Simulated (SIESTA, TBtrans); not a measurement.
# 7 layers of MgO(001) between Fe (100) leads (relaxed at zero bias, lead layers held): electron transport

A study of how the conductance of 7 layers of MgO(001) between Fe (100) leads (relaxed at zero bias, lead layers held) changes with the level of theory. The current runs along the third cell vector; the first and last atoms are layers of the leads.

Method: PBE, numerical atomic orbitals (DZP), PseudoDojo norm-conserving files converted to PSML; other levels are named step by step, in the first sound run; inputs show where later runs differ, in SIESTA 5.4.2 and TBtrans 5.4.2.

### Step 1. The structure

The cell holds 31 atoms: 17 Fe, 7 O and 7 Mg. Its edges and angles: a = 2.866 Å, b = 2.866 Å, c = 40.248 Å, α = 90.0°, β = 90.0°, γ = 90.0°. Regions: left electrode layer, 6 atoms (6 Fe); scattering region, 19 atoms (5 Fe, 7 O and 7 Mg); right electrode layer, 6 atoms (6 Fe). The structure's axis is c.

### Step 2. Relaxing the channel

The cell was put together by a script, and a conductance hangs on how the channel binds, so the channel relaxes first, in a cell of fixed length. The input lists the atoms that are held; the electrode layers are among them, since they must match the electrode run.

Contents of RELAX.fdf:

```
SystemLabel RELAX
NumberOfAtoms 31
NumberOfSpecies 3
%block ChemicalSpeciesLabel
  1 26 Fe
  2 8 O
  3 12 Mg
%endblock ChemicalSpeciesLabel
LatticeConstant 1.0 Ang
%block LatticeVectors
  2.866000 0.000000 0.000000
  0.000000 2.866000 0.000000
  0.000000 0.000000 40.248000
%endblock LatticeVectors
AtomicCoordinatesFormat Ang
%block AtomicCoordinatesAndAtomicSpecies
  0.000000 0.000000 0.716500 1
  1.433000 1.433000 2.149500 1
  0.000000 0.000000 3.582500 1
  1.433000 1.433000 5.015500 1
  0.000000 0.000000 6.448500 1
  1.433000 1.433000 7.881500 1
  0.000000 0.000000 9.314500 1
  1.433000 1.433000 10.747500 1
  1.433000 1.433000 12.897500 2
  0.000000 0.000000 12.897500 3
  0.000000 0.000000 15.067500 2
  1.433000 1.433000 15.067500 3
  1.433000 1.433000 17.237500 2
  0.000000 0.000000 17.237500 3
  0.000000 0.000000 19.407500 2
  1.433000 1.433000 19.407500 3
  1.433000 1.433000 21.577500 2
  0.000000 0.000000 21.577500 3
  0.000000 0.000000 23.747500 2
  1.433000 1.433000 23.747500 3
  1.433000 1.433000 25.917500 2
  0.000000 0.000000 25.917500 3
  1.433000 1.433000 28.067500 1
  0.000000 0.000000 29.500500 1
  1.433000 1.433000 30.933500 1
  0.000000 0.000000 32.366500 1
  1.433000 1.433000 33.799500 1
  0.000000 0.000000 35.232500 1
  1.433000 1.433000 36.665500 1
  0.000000 0.000000 38.098500 1
  1.433000 1.433000 39.531500 1
%endblock AtomicCoordinatesAndAtomicSpecies
%block DM.InitSpin
  1 2.60
  2 2.60
  3 2.60
  4 2.60
  5 2.60
  6 2.60
  7 2.60
  8 2.60
  23 2.60
  24 2.60
  25 2.60
  26 2.60
  27 2.60
  28 2.60
  29 2.60
  30 2.60
  31 2.60
%endblock DM.InitSpin
XC.Functional GGA
XC.Authors PBE
PAO.BasisSize DZP
PAO.EnergyShift 0.01 Ry
PAO.SplitNorm 0.15
Mesh.Cutoff 200 Ry
ElectronicTemperature 1200 K
Spin polarized
MaxSCFIterations 100
SCF.MustConverge false
SCF.DM.Tolerance 0.001
SCF.H.Tolerance 0.01 eV
SCF.Mixer.Method Pulay
SCF.Mixer.Weight 0.1
SCF.Mixer.History 8
WriteMullikenPop 1
%block kgrid.MonkhorstPack
  4 0 0 0.0
  0 4 0 0.0
  0 0 1 0.0
%endblock kgrid.MonkhorstPack
Diag.ParallelOverK true
MD.TypeOfRun Broyden
MD.Steps 14
MD.MaxForceTol 0.1 eV/Ang
MD.MaxDispl 0.15 Ang
Geometry.Must.Converge false
WriteForces true
WriteMDXmol true
%block Geometry.Constraints
  atom [1 -- 6]
  atom [26 -- 31]
%endblock Geometry.Constraints
```

Run with:

```bash
$ OMP_NUM_THREADS=1 mpirun -n 4 siesta RELAX.fdf > relax.out
```

The program printed:

```text
[set-up: chosen lines alone; mixer, timer, moment and ruler lines and repeats of a warning are left out throughout]
                           *  WELCOME TO SIESTA  *
reinit: Reading from file RELAX.fdf
reinit: System Label: RELAX
Semicore shell(s) with  8 electrons included in the valence for Fe
Semicore shell(s) with  8 electrons included in the valence for Mg
%block PAO.Basis                 # Define Basis set
# WARNING: This information might be incomplete!
Fe                    5                    # Species label, number of l-shells
 n=3   0   1                         # n, l, Nzeta
   2.379
   1.000
 n=4   0   2                         # n, l, Nzeta
   6.575      4.796
   1.000      1.000
 n=3   1   1                         # n, l, Nzeta
   2.635
   1.000
 n=4   1   1                         # n, l, Nzeta
   6.575
   1.000
 n=3   2   2                         # n, l, Nzeta
   4.098      2.575
   1.000      1.000
O                     2                    # Species label, number of l-shells
 n=2   0   2                         # n, l, Nzeta
   3.532      2.299
   1.000      1.000
 n=2   1   2 P   1                   # n, l, Nzeta, Polarization, NzetaPol
   4.300      2.782
   1.000      1.000
Mg                    4                    # Species label, number of l-shells
 n=2   0   1                         # n, l, Nzeta
   2.332
   1.000
 n=3   0   2                         # n, l, Nzeta
   7.124      5.248
   1.000      1.000
 n=2   1   1                         # n, l, Nzeta
   2.593
   1.000
 n=3   1   1                         # n, l, Nzeta
   7.124
   1.000
%endblock PAO.Basis
siesta: System type = bulk
initatomlists: Number of atoms, orbitals, and projectors:     31   477   453
redata: Spin configuration                          = collinear
redata: Mesh Cutoff                                 =   200.0000 Ry
redata: Max. number of SCF Iter                     =      100
Total number of electrons:   384.000000
siesta: k-grid: Number of k-points = 11
  [ 1 -- 6 ]
  [ 26 -- 31 ]
                        Begin Broyden opt. move =      0
Attempting to read DM from file... Failed...
InitMesh: MESH = 30 x 30 x 360 = 324000
InitMesh: Mesh cutoff (required, used) =   200.000   221.115 Ry
[...]
iscf     Eharris(eV)        E_KS(eV)     FreeEng(eV)     dDmax    Ef(eV) dHmax(eV)
   scf:    1   -72136.821148   -72365.576482   -72366.346608  0.621854 -2.175850 28.125625
   scf:    2   -67527.092637   -70805.081761   -70805.916897  0.538395 -2.827845428.152300
   scf:    3   -72108.989041   -71509.138486   -71509.851141  0.130468 -3.018946316.154707
   scf:    4   -71204.599049   -71369.089845   -71369.810754  0.124191 -3.091575355.128295
   scf:    5   -71429.097595   -72206.718580   -72207.357834  0.598937 -3.813200153.581841
   scf:    6   -72311.542297   -72346.910138   -72347.572599  0.061589 -3.865593 65.756692
   scf:    7   -72388.156797   -72372.942396   -72373.622934  0.068627 -3.831445 59.314649
   scf:    8   -72409.485145   -72401.649758   -72402.377579  0.110532 -3.871529 43.353935
   scf:    9   -72109.182802   -72351.003420   -72351.738366  0.360790 -4.199456 81.981004
   scf:   10   -72432.694764   -72401.552978   -72402.286688  0.158808 -4.241295 47.696195
   scf:   11   -72306.135381   -72412.253931   -72412.917420  0.301886 -4.204734 43.717199
   scf:   12   -72435.075734   -72424.923727   -72425.602643  0.038345 -4.182338 32.191073
[... 255 or more further cycles, with the geometry moves between them ...]
   scf:   16   -72437.874284   -72437.881393   -72438.554712  0.000999 -4.232288  1.380290
   scf:   17   -72437.899958   -72437.896128   -72438.568631  0.002225 -4.235030  0.606627
   scf:   18   -72437.894812   -72437.896398   -72438.569033  0.000495 -4.234885  0.454114
   scf:   19   -72437.901805   -72437.900057   -72438.571850  0.001266 -4.237669  0.212739
   scf:   20   -72437.900901   -72437.900802   -72438.572180  0.000960 -4.239957  0.083752
   scf:   21   -72437.895968   -72437.899388   -72438.571051  0.000594 -4.238868  0.292617
   scf:   22   -72437.900116   -72437.900557   -72438.572233  0.000500 -4.239222  0.092737
   scf:   23   -72437.900723   -72437.900684   -72438.572303  0.000212 -4.239556  0.047988
   scf:   24   -72437.900727   -72437.900713   -72438.572320  0.000138 -4.239736  0.027664
   scf:   25   -72437.900719   -72437.900723   -72438.572312  0.000061 -4.239877  0.043252
   scf:   26   -72437.900730   -72437.900734   -72438.572322  0.000040 -4.239946  0.019144
   scf:   27   -72437.900763   -72437.900752   -72438.572328  0.000059 -4.240087  0.008307
SCF Convergence by DM+H criterion
max |DM_out - DM_in|         :     0.0000585233
max |H_out - H_in|      (eV) :     0.0083074593
SCF cycle converged after 27 iterations
[...]
siesta: E_KS(eV) =           -72437.9008
[...]
Max    0.080840    constrained
[...]
outcoor: Relaxed atomic coordinates (Ang):
[...]
siesta: Final energy (eV):
siesta:  Band Struct. =  -13656.223648
siesta:       Kinetic =   35308.599835
siesta:       Hartree =   71857.066089
siesta:         Edftu =       0.000000
siesta:       Eso     =       0.000000
siesta:    Ext. field =       0.000000
siesta:         Exch. =   -9983.773712
siesta:         Corr. =    -578.852300
siesta:     Bulk bias =       0.000000
siesta:   Exch.-corr. =  -10562.626012
siesta:  Ion-electron = -181529.781664
siesta:       Ion-ion =   12488.840999
siesta:       Ekinion =       0.000000
siesta: D3 dispersion =       0.000000
siesta:         Total =  -72437.900752
siesta:         Fermi =      -4.240087
siesta: Atomic forces (eV/Ang):
siesta:      1    0.000000    0.000000    0.002867
siesta:      2   -0.000000   -0.000000    0.027878
siesta:      3    0.000000   -0.000000   -0.000393
siesta:      4   -0.000000    0.000000   -0.001876
siesta:      5    0.000000   -0.000000   -0.195521
siesta:      6   -0.000000    0.000000   -0.144844
siesta:      7    0.000001   -0.000000   -0.033208
siesta:      8    0.000001   -0.000000   -0.074363
siesta:      9   -0.000000    0.000000    0.007004
siesta:     10    0.000000    0.000000    0.012575
siesta:     11   -0.000000   -0.000000   -0.027320
siesta:     12   -0.000000    0.000001   -0.017945
siesta:     13   -0.000000   -0.000000   -0.002843
siesta:     14    0.000000   -0.000000   -0.002784
siesta:     15   -0.000000    0.000000   -0.004039
siesta:     16    0.000001    0.000001    0.003045
siesta:     17   -0.000000   -0.000001   -0.005368
siesta:     18   -0.000000    0.000001   -0.006315
siesta:     19    0.000000    0.000000    0.004016
siesta:     20   -0.000000   -0.000001    0.015375
siesta:     21    0.000000    0.000000   -0.028873
siesta:     22   -0.000000   -0.000000    0.018886
siesta:     23   -0.000000   -0.000001    0.058114
siesta:     24   -0.000000    0.000000    0.080840
siesta:     25    0.000000   -0.000000   -0.006794
siesta:     26    0.000000   -0.000000    0.248657
siesta:     27   -0.000000   -0.000000    0.024801
siesta:     28   -0.000000    0.000000    0.006382
siesta:     29   -0.000000    0.000000   -0.026622
siesta:     30    0.000000    0.000000    0.006420
siesta:     31   -0.000000    0.000000   -0.020415
siesta: ----------------------------------------
siesta:    Tot    0.000001   -0.000001   -0.082664
[...]
WARNING: BASIS_ENTHALPY and BASIS_HARRIS_ENTHALPY files are deprecated. They will be removed in future releases.
[...]
Mulliken Atomic Populations:
Atom #   charge [q] valence [e]      Sz [e]  Species
     1     0.000160   15.999840    2.313060  Fe
     2    -0.000794   16.000794    2.303224  Fe
     3    -0.000144   16.000144    2.309611  Fe
     4     0.000004   15.999996    2.295791  Fe
     5    -0.008114   16.008114    2.314825  Fe
     6     0.031241   15.968759    2.463648  Fe
     7    -0.098416   16.098416    2.423671  Fe
     8     0.141801   15.858199    2.969423  Fe
     9    -0.908913    6.908913    0.032204  O
    10     0.854010    9.145990   -0.062074  Mg
    11    -1.006629    7.006629    0.001688  O
    12     0.999124    9.000876    0.005295  Mg
    13    -1.012819    7.012819    0.000140  O
    14     1.008210    8.991790    0.000141  Mg
    15    -1.010350    7.010350    0.000042  O
    16     1.010931    8.989069    0.000196  Mg
    17    -1.016553    7.016553    0.000143  O
    18     1.010077    8.989923    0.000148  Mg
    19    -1.008097    7.008097    0.001691  O
    20     1.000283    8.999717    0.005330  Mg
    21    -0.908185    6.908185    0.031986  O
    22     0.859128    9.140872   -0.060656  Mg
    23     0.142785   15.857215    2.973802  Fe
    24    -0.099958   16.099958    2.425903  Fe
    25     0.031061   15.968939    2.463367  Fe
    26    -0.010067   16.010067    2.304665  Fe
    27     0.000959   15.999041    2.296612  Fe
    28    -0.000433   16.000433    2.308881  Fe
    29    -0.000300   16.000300    2.303822  Fe
    30    -0.000110   16.000110    2.313260  Fe
    31     0.000107   15.999893    2.302700  Fe
-------------------------------------------
 Total    -0.000000               41.042536
[...]
Job completed
Job completed
```

Elapsed: 40 min, on 4 MPI ranks of Intel Xeon Platinum 8259CL at 2.50GHz (Skylake/Cascade Lake), shared host; peak memory 1.2 GiB.

Relaxation path:

| step | energy less that of the first step (eV) |
| --- | --- |
| 1 | 0.0000 |
| 2 | -0.0729 |
| 3 | -0.1233 |
| 4 | -0.1289 |
| 5 | -0.1466 |
| 6 | -0.1485 |
| 7 | -0.1504 |

The atoms that moved most (Å):

| atom | dx | dy | dz | length |
| --- | --- | --- | --- | --- |
| Fe23 | 0.000 | 0.000 | 0.087 | 0.087 |
| Fe8 | 0.000 | 0.000 | -0.085 | 0.085 |
| Mg10 | 0.000 | 0.000 | -0.046 | 0.046 |
| Mg22 | 0.000 | 0.000 | 0.030 | 0.030 |
| Mg20 | 0.000 | 0.000 | -0.019 | 0.019 |
| Mg12 | 0.000 | 0.000 | 0.011 | 0.011 |
| Fe25 | 0.000 | 0.000 | 0.010 | 0.010 |
| O21 | 0.000 | 0.000 | -0.009 | 0.009 |

The relaxed structure:

```cif
data_structure
_symmetry_space_group_name_H-M 'P 1'
_symmetry_Int_Tables_number 1
_cell_length_a 2.8660
_cell_length_b 2.8660
_cell_length_c 40.2480
_cell_angle_alpha 90.000
_cell_angle_beta 90.000
_cell_angle_gamma 90.000
_cell_volume 330.60
loop_
_atom_site_label
_atom_site_type_symbol
_atom_site_fract_x
_atom_site_fract_y
_atom_site_fract_z
_atom_site_occupancy
Fe1 Fe 0.00000 0.00000 0.01780 1
Fe2 Fe 0.50000 0.50000 0.05341 1
Fe3 Fe 0.00000 0.00000 0.08901 1
Fe4 Fe 0.50000 0.50000 0.12461 1
Fe5 Fe 0.00000 0.00000 0.16022 1
Fe6 Fe 0.50000 0.50000 0.19582 1
Fe7 Fe 0.00000 0.00000 0.23153 1
Fe8 Fe 0.50000 0.50000 0.26492 1
O9 O 0.50000 0.50000 0.32055 1
Mg10 Mg 0.00000 0.00000 0.31930 1
O11 O 0.00000 0.00000 0.37440 1
Mg12 Mg 0.50000 0.50000 0.37464 1
O13 O 0.50000 0.50000 0.42833 1
Mg14 Mg 0.00000 0.00000 0.42811 1
O15 O 0.00000 0.00000 0.48226 1
Mg16 Mg 0.50000 0.50000 0.48228 1
O17 O 0.50000 0.50000 0.53607 1
Mg18 Mg 0.00000 0.00000 0.53607 1
O19 O 0.00000 0.00000 0.58991 1
Mg20 Mg 0.50000 0.50000 0.58955 1
O21 O 0.50000 0.50000 0.64373 1
Mg22 Mg 0.00000 0.00000 0.64470 1
Fe23 Fe 0.50000 0.50000 0.69952 1
Fe24 Fe 0.00000 0.00000 0.73287 1
Fe25 Fe 0.50000 0.50000 0.76881 1
Fe26 Fe 0.00000 0.00000 0.80418 1
Fe27 Fe 0.50000 0.50000 0.83978 1
Fe28 Fe 0.00000 0.00000 0.87539 1
Fe29 Fe 0.50000 0.50000 0.91099 1
Fe30 Fe 0.00000 0.00000 0.94659 1
Fe31 Fe 0.50000 0.50000 0.98220 1
```

This step gave:

```yaml
free_energy: -72438.5723 eV
fermi_energy: -4.240 eV
orbitals: 477
largest_force_component_on_a_free_atom: 0.08084 eV/Å
geometry_steps: 8
```

Mulliken moment by element, in μB:

| element | atoms | mean | spread (r.m.s.) | least | largest |
| --- | --- | --- | --- | --- | --- |
| Fe | 17 | 2.42 | 0.21 | 2.30 | 2.97 |
| O | 7 | 0.01 | 0.01 | 0.00 | 0.03 |
| Mg | 7 | -0.02 | 0.03 | -0.06 | 0.01 |

The atoms farthest from the mean of their element:

| atom | x, y, z (Å) | Mulliken moment (μB) |
| --- | --- | --- |
| Fe23 | 1.43, 1.43, 28.15 | 2.97 |
| Fe8 | 1.43, 1.43, 10.66 | 2.97 |
| Fe4 | 1.43, 1.43, 5.02 | 2.30 |
| Fe27 | 1.43, 1.43, 33.80 | 2.30 |
| Fe31 | 1.43, 1.43, 39.53 | 2.30 |
| Fe2 | 1.43, 1.43, 2.15 | 2.30 |
| Fe29 | 1.43, 1.43, 36.67 | 2.30 |
| Fe26 | 0.00, 0.00, 32.37 | 2.30 |

The path lists 7 of the run's 8 geometries; the energy of the last one is missing from the table. From the first geometry to the last the energy changes by -0.149 eV.

(Part 1 of 5 ends here.)

[Logs are printed without paths, hosts, clocks, repeated set-up lines and the standing remarks that a program may print on its own settings, such as how far it seeks lower states.]

[Hosts, paths, dates, database ids (printed as entryN), source tags and the programs' standing remarks are cut or masked in the printed files.]

[The hand estimate by Mott's formula is printed only where it lies within 25 % of the full integral.]
